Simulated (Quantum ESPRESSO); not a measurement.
# CdSiN2 (invented, alpha-NaFeO2 type): deformation potentials from strained cells, part 2 of 3

What does a small strain do to the gap and valleys of CdSiN2 (invented, alpha-NaFeO2 type)? The cell was relaxed beforehand at this level; its volume lies 5.6 % over that of the starting entry.

Quantum ESPRESSO 7.5; DFT PBE, scalar-relativistic, plane waves, GBRV ultrasoft pseudopotentials.

So far. Step 2 (Ground state): At this level the gap is 0.97 eV on the k-mesh of the self-consistent run, which can miss the band edges. Step 3 (Curvature at the band edges): The refined gap is 0.933 eV, 38 meV under the value on the ground-state mesh, which misses an extremum.

### Step 8. Ground state of the strained cell: along x, +1 %

A stretch along x gives the potentials and stresses for that axis.

The cell differs from the one that the last finished run ended in (a 5.745 → 5.807 Å, b 5.745 → 5.807 Å, c 5.745 → 5.803 Å, γ 29.2 → 29.5°).

The input, relax.in:

```
&CONTROL
  calculation   = 'relax'
  prefix        = 'x'
  outdir        = './tmp'
  pseudo_dir    = './pseudo'
  tprnfor       = .true.
  tstress       = .true.
  forc_conv_thr = 1.5d-04
  etot_conv_thr = 1.0d-06
  nstep         = 40
/
&SYSTEM
  ibrav       = 0
  nat         = 4
  ntyp        = 3
  ecutwfc     = 45.0
  ecutrho     = 270.0
  occupations = 'fixed'
  nbnd        = 15
/
&ELECTRONS
  conv_thr         = 1.0d-10
  mixing_beta      = 0.7
  electron_maxstep = 100
/
&IONS
/
ATOMIC_SPECIES
 Cd    112.4140  Cd.upf
 Si     28.0850  Si.upf
 N      14.0070  N.upf
CELL_PARAMETERS angstrom
     1.476313198    0.843910716    5.552166746
    -1.476313198    0.843910716    5.552166746
     0.000000000   -1.687821430    5.552166746
ATOMIC_POSITIONS crystal
 Cd     0.000000000   0.000000000   0.000000000
 Si     0.500000000   0.500000000   0.500000000
 N      0.225328850   0.225328850   0.225328850
 N      0.774671150   0.774671150   0.774671150
K_POINTS automatic
 9 9 9 0 0 0
```

On the command line:

```console
> OMP_NUM_THREADS=1 mpirun -n 4 pw.x -nk 4 -in relax.in > relax.out
```

The program printed:

```text
[banner, memory and clock lines left out]
Program PWSCF v.7.5

     Message from routine setup:
     using ibrav=0 with symmetry is DISCOURAGED, use correct ibrav instead

     G-vector sticks info

     bravais-lattice index     =            0
     lattice parameter (alat)  =      10.9732  a.u.
     unit-cell volume          =     280.0821 (a.u.)^3
     number of atoms/cell      =            4
     number of atomic types    =            3
     number of electrons       =        26.00
[...]
bfgs converged in   6 scf cycles and   5 bfgs steps
     (criteria: energy <  1.0E-06 Ry, force <  1.5E-04 Ry/Bohr)

     End of BFGS Geometry Optimization

     Final energy             =    -164.6241269610 Ry

     File ./tmp/x.bfgs deleted, as requested
Begin final coordinates

ATOMIC_POSITIONS (crystal)
[...]
N                0.2263099398        0.2263099398        0.2232101178
N                0.7736900602        0.7736900602        0.7767898822
End final coordinates

     XML data file, charge density, pseudopotentials, collected wavefunctions
[key lines of the parts left out:]
!    total energy              =    -164.62412696 Ry
convergence has been achieved in   6 iterations
```

It took 3.7 min on 4 MPI ranks of Arm Neoverse V2, shared host; peak memory 0.18 GiB; 15 min of CPU time.

Relaxation path:

```tsv
step	energy less that of the first step (eV)	largest force (eV/Å)
1	0.0000	0.0446
2	-0.0001	0.0360
3	-0.0001	0.0273
4	-0.0002	0.0155
5	-0.0002	0.0059
6	-0.0002	0.0036
```

The relaxed structure:

```cif
data_structure
_symmetry_space_group_name_H-M 'P 1'
_symmetry_Int_Tables_number 1
_cell_length_a 5.8067
_cell_length_b 5.8067
_cell_length_c 5.8030
_cell_angle_alpha 29.243
_cell_angle_beta 29.243
_cell_angle_gamma 29.457
_cell_volume 41.50
loop_
_atom_site_label
_atom_site_type_symbol
_atom_site_fract_x
_atom_site_fract_y
_atom_site_fract_z
_atom_site_occupancy
Cd1 Cd 0.00000 0.00000 0.00000 1
Si2 Si 0.50000 0.50000 0.50000 1
N3 N 0.22631 0.22631 0.22321 1
N4 N 0.77369 0.77369 0.77679 1
```

From the first step to the last the energy fell by 0.000 eV, and the largest move was 0.005 Å (N4 and 1 other atom alike).

### Step 9. Strained cell: along x, +1 %

The input, bands.in:

```
&CONTROL
  verbosity = 'high'
  calculation   = 'bands'
  prefix        = 'x'
  outdir        = './tmp'
  pseudo_dir    = './pseudo'
/
&SYSTEM
  nbnd = 20
  ibrav       = 0
  nat         = 4
  ntyp        = 3
  ecutwfc     = 45.0
  ecutrho     = 270.0
  occupations = 'fixed'
/
&ELECTRONS
  diago_full_acc = .true.
  diago_thr_init = 1.0d-9
  conv_thr         = 1.0d-10
  mixing_beta      = 0.7
  electron_maxstep = 100
/
ATOMIC_SPECIES
 Cd    112.4140  Cd.upf
 Si     28.0850  Si.upf
 N      14.0070  N.upf
CELL_PARAMETERS angstrom
     1.476313198    0.843910716    5.552166746
    -1.476313198    0.843910716    5.552166746
     0.000000000   -1.687821430    5.552166746
ATOMIC_POSITIONS crystal
 Cd     0.000000000   0.000000000   0.000000000
 Si     0.500000000   0.500000000   0.500000000
 N      0.226309940   0.226309940   0.223210118
 N      0.773690060   0.773690060   0.776789882
K_POINTS crystal
 7
   0.000000000  0.000000000  0.000000000 1
   0.001500431 -0.198954143  0.200845357 1
   0.001500431  0.200845357 -0.198954143 1
  -0.198954143  0.001500431  0.200845357 1
   0.200845357  0.001500431 -0.198954143 1
  -0.198954143  0.200845357  0.001500431 1
   0.200845357 -0.198954143  0.001500431 1
```

On the command line:

```console
> OMP_NUM_THREADS=1 mpirun -n 4 pw.x -nk 4 -in bands.in > bands.out
```

The program printed:

```text
[banner, memory and clock lines left out]
Program PWSCF v.7.5

     Atomic positions and unit cell read from directory:
     ./tmp/x.save/

     Message from routine setup:
     using ibrav=0 with symmetry is DISCOURAGED, use correct ibrav instead

     G-vector sticks info

     bravais-lattice index     =            0
     lattice parameter (alat)  =      10.9732  a.u.
     unit-cell volume          =     280.0821 (a.u.)^3
     number of atoms/cell      =            4
     number of atomic types    =            3
     number of electrons       =        26.00
[...]
21.2654  22.2389  22.7467  23.9607

          k =-0.3920 0.6884 0.0012 (  1432 PWs)   bands (ev):

[...]
21.2659  22.2385  22.7448  23.9630

          k =-0.3942-0.6871 0.0012 (  1433 PWs)   bands (ev):

[...]
21.2654  22.2389  22.7467  23.9607

     [... levels at further points cut ...]
          k = 0.7863-0.0013 0.0012 (  1430 PWs)   bands (ev):

    -3.3433  -0.9747   3.5858   3.8818   4.1710   4.3402   4.7377   6.6920
     6.7746   6.9924   9.5349  10.2396  12.5868  15.4093  19.2009  20.5913
    21.2556  22.2482  22.8292  23.9546

     XML data file, pseudopotentials, collected wavefunctions
```

Run time: 3.4 s. Hardware: 4 MPI ranks; peak memory 0.18 GiB; 13 s of CPU time.

From the highest filled level of the list; bands 1 to 13 are filled. Levels at the listed points:

```tsv
k1	k2	k3	band 11 (eV)	band 12 (eV)	band 13 (eV)	band 14 (eV)	band 15 (eV)	band 16 (eV)
0	0	0	-1.302	-0.7863	-0.7845	0.8598	5.293	6.499
0.0015	-0.199	0.2008	-3.005	-2.316	-0.0361	2.795	6.523	7.903
0.0015	0.2008	-0.199	-3.004	-2.317	-0.0364	2.795	6.522	7.905
-0.199	0.0015	0.2008	-3.005	-2.316	-0.0361	2.795	6.523	7.903
0.2008	0.0015	-0.199	-3.004	-2.317	-0.0364	2.795	6.522	7.905
-0.199	0.2008	0.0015	-3.052	-2.347	0	2.822	6.614	8.005
0.2008	-0.199	0.0015	-3.052	-2.347	0	2.822	6.614	8.005
```

### Step 10. Ground state of the strained cell: along x, -1 %

The opposite sign, so that central differences cancel the even orders.

The cell differs from the one that the last finished run ended in (γ 29.5 → 28.9°; other edges change by under 0.2 %).

relax.in: that of step 8 with these lines changed.

```diff
@@ -32,4 +32,4 @@
 CELL_PARAMETERS angstrom
-     1.476313198    0.843910716    5.552166746
-    -1.476313198    0.843910716    5.552166746
+     1.447079274    0.843910716    5.552166746
+    -1.447079274    0.843910716    5.552166746
      0.000000000   -1.687821430    5.552166746
```

On the command line:

```console
> OMP_NUM_THREADS=1 mpirun -n 4 pw.x -nk 4 -in relax.in > relax.out
```

The program printed:

```text
[banner, memory and clock lines left out]
Program PWSCF v.7.5

     Message from routine setup:
     using ibrav=0 with symmetry is DISCOURAGED, use correct ibrav instead

     G-vector sticks info

     bravais-lattice index     =            0
     lattice parameter (alat)  =      10.9592  a.u.
     unit-cell volume          =     274.5359 (a.u.)^3
     number of atoms/cell      =            4
     number of atomic types    =            3
     number of electrons       =        26.00
[...]
bfgs converged in   6 scf cycles and   5 bfgs steps
     (criteria: energy <  1.0E-06 Ry, force <  1.5E-04 Ry/Bohr)

     End of BFGS Geometry Optimization

     Final energy             =    -164.6240253739 Ry

     File ./tmp/x.bfgs deleted, as requested
Begin final coordinates

ATOMIC_POSITIONS (crystal)
[...]
N                0.2244305189        0.2244305189        0.2273111884
N                0.7755694811        0.7755694811        0.7726888116
End final coordinates

     XML data file, charge density, pseudopotentials, collected wavefunctions
[key lines of the parts left out:]
!    total energy              =    -164.62402537 Ry
convergence has been achieved in   6 iterations
```

It took 3.7 min on 4 MPI ranks; peak memory 0.18 GiB.

Hardly anything moved in the relaxation; the energy changed by under 0.2 meV an atom.

### Step 11. Strained cell: along x, -1 %

bands.in: that of step 9 with these lines changed.

```diff
@@ -28,4 +28,4 @@
 CELL_PARAMETERS angstrom
-     1.476313198    0.843910716    5.552166746
-    -1.476313198    0.843910716    5.552166746
+     1.447079274    0.843910716    5.552166746
+    -1.447079274    0.843910716    5.552166746
      0.000000000   -1.687821430    5.552166746
@@ -34,4 +34,4 @@
  Si     0.500000000   0.500000000   0.500000000
- N      0.226309940   0.226309940   0.223210118
- N      0.773690060   0.773690060   0.776789882
+ N      0.224430519   0.224430519   0.227311188
+ N      0.775569481   0.775569481   0.772688812
 K_POINTS crystal
```

On the command line:

```console
> OMP_NUM_THREADS=1 mpirun -n 4 pw.x -nk 4 -in bands.in > bands.out
```

The program printed:

```text
[banner, memory and clock lines left out]
Program PWSCF v.7.5

     Atomic positions and unit cell read from directory:
     ./tmp/x.save/

     Message from routine setup:
     using ibrav=0 with symmetry is DISCOURAGED, use correct ibrav instead

     G-vector sticks info

     bravais-lattice index     =            0
     lattice parameter (alat)  =      10.9592  a.u.
     unit-cell volume          =     274.5359 (a.u.)^3
     number of atoms/cell      =            4
     number of atomic types    =            3
     number of electrons       =        26.00
[...]
21.7859  22.7724  23.3399  24.3344

          k =-0.3995 0.6875 0.0012 (  1405 PWs)   bands (ev):

[...]
21.7858  22.7727  23.3419  24.3308

          k =-0.4017-0.6862 0.0012 (  1405 PWs)   bands (ev):

[...]
21.7859  22.7724  23.3399  24.3344

     [... levels at further points cut ...]
          k = 0.8011-0.0013 0.0012 (  1404 PWs)   bands (ev):

    -3.1062  -0.6901   3.8145   4.1522   4.4529   4.5836   5.0448   6.9445
     7.0520   7.2258   9.9136  10.5909  12.8603  15.7173  19.6732  20.9726
    21.8020  22.7435  23.2546  24.3479

     XML data file, pseudopotentials, collected wavefunctions
```

The job ended after 3.3 s (4 MPI ranks; peak memory 0.18 GiB).

From the highest filled level of the list; bands 1 to 13 are filled. Levels at the listed points:

```tsv
k1	k2	k3	band 11 (eV)	band 12 (eV)	band 13 (eV)	band 14 (eV)	band 15 (eV)	band 16 (eV)
0	0	0	-1.243	-0.7044	-0.7025	0.9693	5.553	6.811
0.0015	-0.199	0.2008	-3.028	-2.334	-2.00e-4	2.848	6.868	8.173
0.0015	0.2008	-0.199	-3.029	-2.333	0	2.848	6.869	8.171
-0.199	0.0015	0.2008	-3.028	-2.334	-2.00e-4	2.848	6.868	8.173
0.2008	0.0015	-0.199	-3.029	-2.333	0	2.848	6.869	8.171
-0.199	0.2008	0.0015	-2.982	-2.305	-0.0353	2.822	6.778	8.077
0.2008	-0.199	0.0015	-2.982	-2.305	-0.0353	2.822	6.778	8.077
```

### Step 12. Ground state of the strained cell: along z, +1 %

A stretch along z gives the potentials and stresses for that axis.

The cell differs from the one that the last finished run ended in (a 5.799 → 5.856 Å, b 5.799 → 5.856 Å, c 5.803 → 5.856 Å, α 29.1 → 28.9°, β 29.1 → 28.9°).

relax.in: that of step 10 with these lines changed.

```diff
@@ -32,5 +32,5 @@
 CELL_PARAMETERS angstrom
-     1.447079274    0.843910716    5.552166746
-    -1.447079274    0.843910716    5.552166746
-     0.000000000   -1.687821430    5.552166746
+     1.461696236    0.843910716    5.607688413
+    -1.461696236    0.843910716    5.607688413
+     0.000000000   -1.687821430    5.607688414
 ATOMIC_POSITIONS crystal
```

On the command line:

```console
> OMP_NUM_THREADS=1 mpirun -n 4 pw.x -nk 4 -in relax.in > relax.out
```

The program printed:

```text
[banner, memory and clock lines left out]
Program PWSCF v.7.5

     Message from routine setup:
     using ibrav=0 with symmetry is DISCOURAGED, use correct ibrav instead

     G-vector sticks info

     bravais-lattice index     =            0
     lattice parameter (alat)  =      11.0666  a.u.
     unit-cell volume          =     280.0821 (a.u.)^3
     number of atoms/cell      =            4
     number of atomic types    =            3
     number of electrons       =        26.00
[...]
bfgs converged in   4 scf cycles and   3 bfgs steps
     (criteria: energy <  1.0E-06 Ry, force <  1.5E-04 Ry/Bohr)

     End of BFGS Geometry Optimization

     Final energy             =    -164.6242260485 Ry

     File ./tmp/x.bfgs deleted, as requested
Begin final coordinates

ATOMIC_POSITIONS (crystal)
[...]
N                0.2249347245        0.2249347245        0.2249347245
N                0.7750652755        0.7750652755        0.7750652755
End final coordinates

     XML data file, charge density, pseudopotentials, collected wavefunctions
[key lines of the parts left out:]
!    total energy              =    -164.62422605 Ry
convergence has been achieved in   7 iterations
```

Wall time 71 s (4 MPI ranks); peak memory 0.18 GiB; 4.7 min of CPU time.

### Step 13. Strained cell: along z, +1 %

bands.in: that of step 11 with these lines changed.

```diff
@@ -28,5 +28,5 @@
 CELL_PARAMETERS angstrom
-     1.447079274    0.843910716    5.552166746
-    -1.447079274    0.843910716    5.552166746
-     0.000000000   -1.687821430    5.552166746
+     1.461696236    0.843910716    5.607688413
+    -1.461696236    0.843910716    5.607688413
+     0.000000000   -1.687821430    5.607688414
 ATOMIC_POSITIONS crystal
@@ -34,4 +34,4 @@
  Si     0.500000000   0.500000000   0.500000000
- N      0.224430519   0.224430519   0.227311188
- N      0.775569481   0.775569481   0.772688812
+ N      0.224934724   0.224934724   0.224934724
+ N      0.775065276   0.775065276   0.775065276
 K_POINTS crystal
```

On the command line:

```console
> OMP_NUM_THREADS=1 mpirun -n 4 pw.x -nk 4 -in bands.in > bands.out
```

The program printed:

```text
[banner, memory and clock lines left out]
Program PWSCF v.7.5

     Atomic positions and unit cell read from directory:
     ./tmp/x.save/

     Message from routine setup:
     using ibrav=0 with symmetry is DISCOURAGED, use correct ibrav instead

     G-vector sticks info

     bravais-lattice index     =            0
     lattice parameter (alat)  =      11.0666  a.u.
     unit-cell volume          =     280.0821 (a.u.)^3
     number of atoms/cell      =            4
     number of atomic types    =            3
     number of electrons       =        26.00
[...]
21.2733  22.3227  22.8294  23.8928

          k =-0.3993 0.6942 0.0012 (  1433 PWs)   bands (ev):

[...]
21.2733  22.3227  22.8294  23.8928

          k =-0.4016-0.6929 0.0012 (  1433 PWs)   bands (ev):

[...]
21.2733  22.3227  22.8294  23.8928

     [... levels at further points cut ...]
          k = 0.8009-0.0013 0.0012 (  1433 PWs)   bands (ev):

    -3.3404  -0.9522   3.5017   3.8392   4.1349   4.2457   4.6846   6.6969
     6.7389   6.9602   9.5885  10.2791  12.5263  15.2268  19.2748  20.5494
    21.2733  22.3227  22.8294  23.8928

     XML data file, pseudopotentials, collected wavefunctions
```

Run time: 3.3 s. Hardware: 4 MPI ranks; peak memory 0.18 GiB.

From the highest filled level of the list; bands 1 to 13 are filled. Levels at the listed points:

```tsv
k1	k2	k3	band 11 (eV)	band 12 (eV)	band 13 (eV)	band 14 (eV)	band 15 (eV)	band 16 (eV)
0	0	0	-1.232	-0.6603	-0.6603	0.791	5.538	6.646
0.0015	-0.199	0.2008	-2.938	-2.247	0	2.7	6.748	8.023
0.0015	0.2008	-0.199	-2.938	-2.247	0	2.7	6.748	8.023
-0.199	0.0015	0.2008	-2.938	-2.247	0	2.7	6.748	8.023
0.2008	0.0015	-0.199	-2.938	-2.247	0	2.7	6.748	8.023
-0.199	0.2008	0.0015	-2.938	-2.247	0	2.7	6.748	8.023
0.2008	-0.199	0.0015	-2.938	-2.247	0	2.7	6.748	8.023
```

### Step 14. Ground state of the strained cell: along z, -1 %

The same strain reversed: the difference of the two runs gives the linear term.

The cell differs from the one that the last finished run ended in (a 5.856 → 5.750 Å, b 5.856 → 5.750 Å, c 5.856 → 5.750 Å, α 28.9 → 29.5°, β 28.9 → 29.5°, γ 28.9 → 29.5°).

relax.in: that of step 12 with these lines changed.

```diff
@@ -32,5 +32,5 @@
 CELL_PARAMETERS angstrom
-     1.461696236    0.843910716    5.607688413
-    -1.461696236    0.843910716    5.607688413
-     0.000000000   -1.687821430    5.607688414
+     1.461696236    0.843910716    5.496645078
+    -1.461696236    0.843910716    5.496645078
+     0.000000000   -1.687821430    5.496645079
 ATOMIC_POSITIONS crystal
```

On the command line:

```console
> OMP_NUM_THREADS=1 mpirun -n 4 pw.x -nk 4 -in relax.in > relax.out
```

The program printed:

```text
[banner, memory and clock lines left out]
Program PWSCF v.7.5

     Message from routine setup:
     using ibrav=0 with symmetry is DISCOURAGED, use correct ibrav instead

     G-vector sticks info

     bravais-lattice index     =            0
     lattice parameter (alat)  =      10.8658  a.u.
     unit-cell volume          =     274.5359 (a.u.)^3
     number of atoms/cell      =            4
     number of atomic types    =            3
     number of electrons       =        26.00
[...]
bfgs converged in   4 scf cycles and   3 bfgs steps
     (criteria: energy <  1.0E-06 Ry, force <  1.5E-04 Ry/Bohr)

     End of BFGS Geometry Optimization

     Final energy             =    -164.6239947676 Ry

     File ./tmp/x.bfgs deleted, as requested
Begin final coordinates

ATOMIC_POSITIONS (crystal)
[...]
N                0.2257028958        0.2257028958        0.2257028958
N                0.7742971042        0.7742971042        0.7742971042
End final coordinates

     XML data file, charge density, pseudopotentials, collected wavefunctions
[key lines of the parts left out:]
!    total energy              =    -164.62399477 Ry
convergence has been achieved in   6 iterations
```

Wall time 73 s (4 MPI ranks); peak memory 0.18 GiB.

(Continued in part 3 of 3.)

[Launcher and loader lines and one remark on files are left out of these logs.]

[Logs are printed without paths, hosts, clocks, repeated set-up lines and the standing remarks that a program may print on its own settings, such as how far it seeks lower states.]

[Hosts, paths, dates, database ids (printed as entryN), source tags and the programs' standing remarks are cut or masked in the printed files.]
